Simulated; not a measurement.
# Scatterers in a linear Mg chain, part 3 of 3

Which defect blocks the current most, and in which spin?

DFT PBE, plane waves, PAW; relaxation of a chain's period (the session's first sound run).

So far, conductance of the junction (G₀): step 5 (transmission between the leads, 13 atoms, spin none, defect …) 4.9e-4; step 7 (14 atoms, defect HH set into the chain) 0.00318.

**8. Relaxation of the scattering region, 12 atoms, spin collinear, defect one Mg replaced by Pt**

This step: DFT PBE, plane waves, PAW; relaxation of a junction in a chain, ends held.

System of this step: linear Mg chain, one Mg replaced by Pt. The cell holds 12 atoms: 11 Mg and 1 Pt. Its edges and angles: a = 7.500 Å, b = 7.500 Å, c = 37.071 Å, α = 90.0°, β = 90.0°, γ = 90.0°. Regions: held atoms, 7 atoms (7 Mg); free atoms, 5 atoms (4 Mg and 1 Pt). Vacuum lies along a and b. The structure's axis is c.

5 atoms at the defect are free to relax, while 7 stay where the perfect chain has them, so that the ends still repeat as a lead.

input.yaml reads:

```yaml
crystal:
  lattice:
    - [7.5, 0.0, 0.0]
    - [0.0, 7.5, 0.0]
    - [0.0, 0.0, 37.0714738221]
  atoms:
    - { symbol: Mg, position: [0.5, 0.5, 0.0] }
    - { symbol: Mg, position: [0.5, 0.5, 0.083535645] }
    - { symbol: Mg, position: [0.5, 0.5, 0.16707129] }
    - { symbol: Mg, position: [0.5, 0.5, 0.250606936] }
    - { symbol: Mg, position: [0.5, 0.5, 0.334142581] }
    - { symbol: Mg, position: [0.5, 0.5, 0.417678226] }
    - { symbol: Pt, position: [0.5, 0.5, 0.5], spin: 0.6 }
    - { symbol: Mg, position: [0.5, 0.5, 0.582321774] }
    - { symbol: Mg, position: [0.5, 0.5, 0.665857419] }
    - { symbol: Mg, position: [0.5, 0.5, 0.749393064] }
    - { symbol: Mg, position: [0.5, 0.5, 0.83292871] }
    - { symbol: Mg, position: [0.5, 0.5, 0.916464355] }
magnetization:
  spin_polarized: true
kpoints:
  mp_grid: { grid: [1, 1, 2] }
scf:
  occupations: { method: fermi_dirac, width: 0.05 }
hamiltonian:
  xc: pbe
relax:
  constraints: [{ sites: [0, 1, 2, 3, 9, 10, 11] }]
  f_tol: 0.03
  max_steps: 40
```

Launch:

```sh
$ dft run input.yaml --threads 4 --pin off --max-ram 8192MiB --backend cpu --events-out ev --progress --plain --runs-dir out
```

It took 91 s on 4 threads of Arm Neoverse V1, shared host; peak memory 3 GiB; 5.7 min of CPU time.

The steps of the relaxation:

```
step  energy less that of the first step (eV)  largest force component (eV/Å)
   1                                   0.0000                          1.2943
   2                                  -0.4916                          1.0852
   3                                  -0.8541                          0.6386
   4                                  -0.9965                          0.2018
   5                                  -1.0147                          0.0528
   6                                  -1.0167                          0.0050
```

The run keeps the 16 symmetry operations that it works with, so distortions that break them were not tested.

The atoms that moved most (Å):

```
atom     dx     dy      dz  length
 Mg8  0.000  0.000  -0.566   0.566
 Mg6  0.000  0.000   0.566   0.566
 Mg9  0.000  0.000  -0.355   0.355
 Mg5  0.000  0.000   0.355   0.355
```

This step gave:

```yaml
energy_at_zero_smearing: -33670.1620 eV
total_moment: 0.1405 μB
absolute_moment: 0.1753 μB
```

Site moment by atom:

```
atom  site moment (μB)
 Mg1             0.000
 Mg2             0.000
 Mg3             0.000
 Mg4             0.000
 Mg5             0.000
 Mg6            -0.001
 Pt7             0.115
 Mg8            -0.001
 Mg9             0.000
Mg10             0.000
Mg11             0.000
Mg12             0.000
```

The largest force component on a free atom ends at 0.005 eV/Å, under the limit of 0.03. Pt ends nearest to Mg at 2.49 Å and Mg at 2.49 Å; its sphere holds +0.11 μB. 2 atoms of the wire itself, hydrogen apart, moved by over 0.45 Å, up to 0.57 Å.

**9. The open system, 12 atoms, spin collinear, defect one Mg replaced by Pt**

This step: DFT PBE, plane waves, PAW; transmission of a junction in a chain.

The transmission is computed for this geometry, now with spin, unlike the transmission run before, since moments are present or seeded here.

input.yaml reads:

```yaml
crystal:
  lattice:
    - [7.5, 0.0, 0.0]
    - [0.0, 7.5, 0.0]
    - [0.0, 0.0, 37.0714738221]
  atoms:
    - { symbol: Mg, position: [0.5, 0.5, 0.0] }
    - { symbol: Mg, position: [0.5, 0.5, 0.083535645] }
    - { symbol: Mg, position: [0.5, 0.5, 0.16707129] }
    - { symbol: Mg, position: [0.5, 0.5, 0.250606936] }
    - { symbol: Mg, position: [0.5, 0.5, 0.3437217327] }
    - { symbol: Mg, position: [0.5, 0.5, 0.4329340927] }
    - { symbol: Pt, position: [0.5, 0.5, 0.5], spin: 0.17 }
    - { symbol: Mg, position: [0.5, 0.5, 0.5670659073] }
    - { symbol: Mg, position: [0.5, 0.5, 0.6562782673] }
    - { symbol: Mg, position: [0.5, 0.5, 0.749393064] }
    - { symbol: Mg, position: [0.5, 0.5, 0.83292871] }
    - { symbol: Mg, position: [0.5, 0.5, 0.916464355] }
magnetization:
  spin_polarized: true
kpoints:
  mp_grid: { grid: [1, 1, 4] }
scf:
  occupations: { method: fermi_dirac, width: 0.05 }
hamiltonian:
  xc: pbe
output:
  transmission:
    e_range: [-2, 2]
    de: 0.035
    kmesh: [1, 1]
    reduced_basis: true
    leads: [[11, 0]]
  dos: { projected: true, e_range: [-4, 3] }
  write_potential: true
  write_density: true
  volumetric_format: npy
```

The job ended after 3.5 min (4 threads; peak memory 4.1 GiB).

This step gave:

```
energy at zero smearing                                         : -33670.1916 eV
total moment                                                    : 0.1211 μB
absolute moment                                                 : 0.1553 μB
transmission at the energy nearest the Fermi level, spin up     : 0
transmission at the energy nearest the Fermi level, spin down   : 0
channels at the energy nearest the Fermi level, spin up         : 0
channels at the energy nearest the Fermi level, spin down       : 0
step of the lead's Hamiltonian                                  : 11.5 meV
slowest decay in the lead at the energy nearest the Fermi level : 0.0344 Å⁻¹
conductance of the junction                                     : 2.26e-5 G₀
```

Table of transmission by energy, zero at the Fermi level:

```
energy (eV)  spin up  spin down
     -2.000    0.416      0.421
     -1.790    0.324      0.328
     -1.615    0.318      0.323
     -1.405    0.386      0.391
     -1.195    0.549      0.558
     -0.985    0.787      0.800
     -0.810    0.922      0.941
     -0.775    0.930      0.954
     -0.705    0.912      0.962
     -0.600    0.337      0.849
     -0.390    0.518      0.322
     -0.355    0.520      0.364
     -0.215        0          0
     -0.005        0          0
      0.205        0          0
      0.415    0.616      0.608
      0.590    0.836      0.828
      0.800    0.964      0.960
      1.010     1.00       1.00
      1.185     1.01       1.01
      1.395     1.08       1.08
      1.605     1.25       1.25
      1.815     1.32       1.32
```

The open channels of the lead by energy, zero at the Fermi level:

```
energy (eV)  spin up  spin down
     -2.000        1          1
     -1.790        1          1
     -1.615        1          1
     -1.405        1          1
     -1.195        1          1
     -0.985        1          1
     -0.810        1          1
     -0.600        1          1
     -0.390        1          1
     -0.215        0          0
     -0.005        0          0
      0.205        0          0
      0.415        3          3
      0.590        3          3
      0.800        3          3
      1.010        3          3
      1.185        3          3
      1.395        3          3
      1.605        3          3
      1.815        4          4
```

Projected DOS an atom over height of the atomic layer and energy from the Fermi level. Layers: Mg Mg Mg Mg Mg Mg Pt Mg Mg Mg Mg Mg (hydrogen named only where alone); broadened by a Gaussian of 0.15 eV, since few k-points sample the long cell.

Ten even steps from '0' (0.0 states/eV) to '9' (9.8 states/eV), each cell a mean:
```
000000000000
000000000000
000000000000
000000000000
000000000000
000000200000
000000900000
000000700000
000000400000
000000900000
000000500000
000000000000
000000000000
000000000000
000000000000
000010001000
000010001000
000100000100
000100200100
001000100010
011000000011
110000000001
```
Columns: height of the atomic layer (Å) from 0 to 34.0 (not evenly spaced); rows upwards: energy from the Fermi level (eV) from -3.98 to 1.47.

The conductance is 2.3e-5 G₀, with 0 spin-up and 0 spin-down channels open in the lead. The lead's Hamiltonian steps by 11.5 meV, which the program lets pass, though it counts in the error estimate. The largest term of the program's error estimate is 201 %.

**10. A repeat with changed settings**

This step: DFT PBE, plane waves, PAW; transmission of a junction in a chain; changed: output.transmission.kpoints = null, output.transmission.kmesh = [8, 8, 1], scf.max_iter = 50.

System of this step: linear Mg chain, H placed at the side, top site. The cell holds 13 atoms: 12 Mg and 1 H. Cell: a = 7.500 Å, b = 7.500 Å, c = 37.161 Å, α = 90.0°, β = 90.0°, γ = 90.0°. Regions: held atoms, 7 atoms (7 Mg); free atoms, 6 atoms (5 Mg and 1 H). Vacuum lies along a and b. The structure's axis is c.

The input of the transmission run (H placed at the side, top site) is made doubtful on purpose. The ELF is not written this time.

input.yaml reads:

```yaml
crystal:
  lattice:
    - [7.5, 0.0, 0.0]
    - [0.0, 7.5, 0.0]
    - [0.0, 0.0, 37.1614738221]
  atoms:
    - { symbol: Mg, position: [0.5, 0.5, 0.0] }
    - { symbol: Mg, position: [0.5, 0.5, 0.083333333] }
    - { symbol: Mg, position: [0.5, 0.5, 0.166666667] }
    - { symbol: Mg, position: [0.5, 0.5, 0.25] }
    - { symbol: Mg, position: [0.5, 0.4922127047, 0.3377328569] }
    - { symbol: Mg, position: [0.5, 0.5230647772, 0.4248635153] }
    - { symbol: Mg, position: [0.5, 0.6953792892, 0.5] }
    - { symbol: Mg, position: [0.5, 0.5230647772, 0.5751364847] }
    - { symbol: Mg, position: [0.5, 0.4922127047, 0.6622671431] }
    - { symbol: Mg, position: [0.5, 0.5, 0.75] }
    - { symbol: Mg, position: [0.5, 0.5, 0.833333333] }
    - { symbol: Mg, position: [0.5, 0.5, 0.916666667] }
    - { symbol: H, position: [0.5, 0.9284177466, 0.5] }
kpoints:
  mp_grid: { grid: [1, 1, 4] }
scf:
  occupations: { method: fermi_dirac, width: 0.05 }
  max_iter: 50
hamiltonian:
  xc: pbe
output:
  transmission:
    e_range: [-2, 2]
    de: 0.035
    kmesh: [8, 8, 1]
    reduced_basis: true
    leads: [[11, 0]]
  dos: { projected: true, e_range: [-4, 3] }
  write_potential: true
  write_density: true
  volumetric_format: npy
```

It took 0.02 s on 4 threads; peak memory 0.022 GiB.

The program refused the input before any cycle.

The program's message: “Error: YAML parse error: error: line 31 column 5: invalid length 3, expected a tuple of size 2”

The change that led to it: output.transmission.kpoints = null and output.transmission.kmesh = [8, 8, 1].

**11. Summary of results**

```
conductance of the perfect wire             : 3.8e-4 G₀
conductance, H placed at the side, top site : 4.9e-4 G₀ (one error term of 72 %, so a rough value at best)
conductance, HH set into the chain          : 0.00318 G₀ (one error term of 100 %, so a rough value at best)
conductance, one Mg replaced by Pt          : 2.3e-5 G₀ (one error term of 201 %, so a rough value at best)
```

**Reading.** Summed over the computed window, 33 % of the lead's open channels pass the defect; the conductance at 300 K is 4.9e-4 G₀. Transport is coherent and elastic here: the atoms are frozen, so scattering by vibrations plays no part. In 2 junction runs the lead taken from the cell conducts 6.0e-4 G₀ to 0.159 G₀ against 3.8e-4 G₀ for the perfect chain's own run, a sign of another magnetic state or a shifted level there. Adsorbates are named by the site where they were placed; the distances after each relaxation show where they ended. The free region is short: held atoms still bear up to 0.4 eV/Å after a relaxation. Spin-orbit coupling is left out, which matters for the bands of heavy atoms. No search over magnetic orders was made; another may lie lower. The box is narrow for bonds this long, so the chain feels its sideways images. One term of the program's error estimate for a conductance, of a junction or of the perfect wire, reaches 201 % in this session. The adsorbed H moved by 1.5 Å in the relaxation, so the site named is where it was put. A cell with an odd number of electrons ran without spin; a level of the scatterer near the Fermi level could split if spin were allowed. The program marked the mesh across the current as unconverged: one point across may be too few, as where atoms come near their images or a face has no vacuum. The lead's cell of one atom keeps the chain straight and evenly spaced; a zigzag or dimerised form may lie lower. The second SCF at the leads' temperature was given up in a run, so its level rests on the typed smearing.

[Logs are printed without paths, hosts, clocks, repeated set-up lines and the standing remarks that a program may print on its own settings, such as how far it seeks lower states.]

[Hosts, paths, dates, database ids (printed as entryN), source tags and the programs' standing remarks are cut or masked in the printed files.]
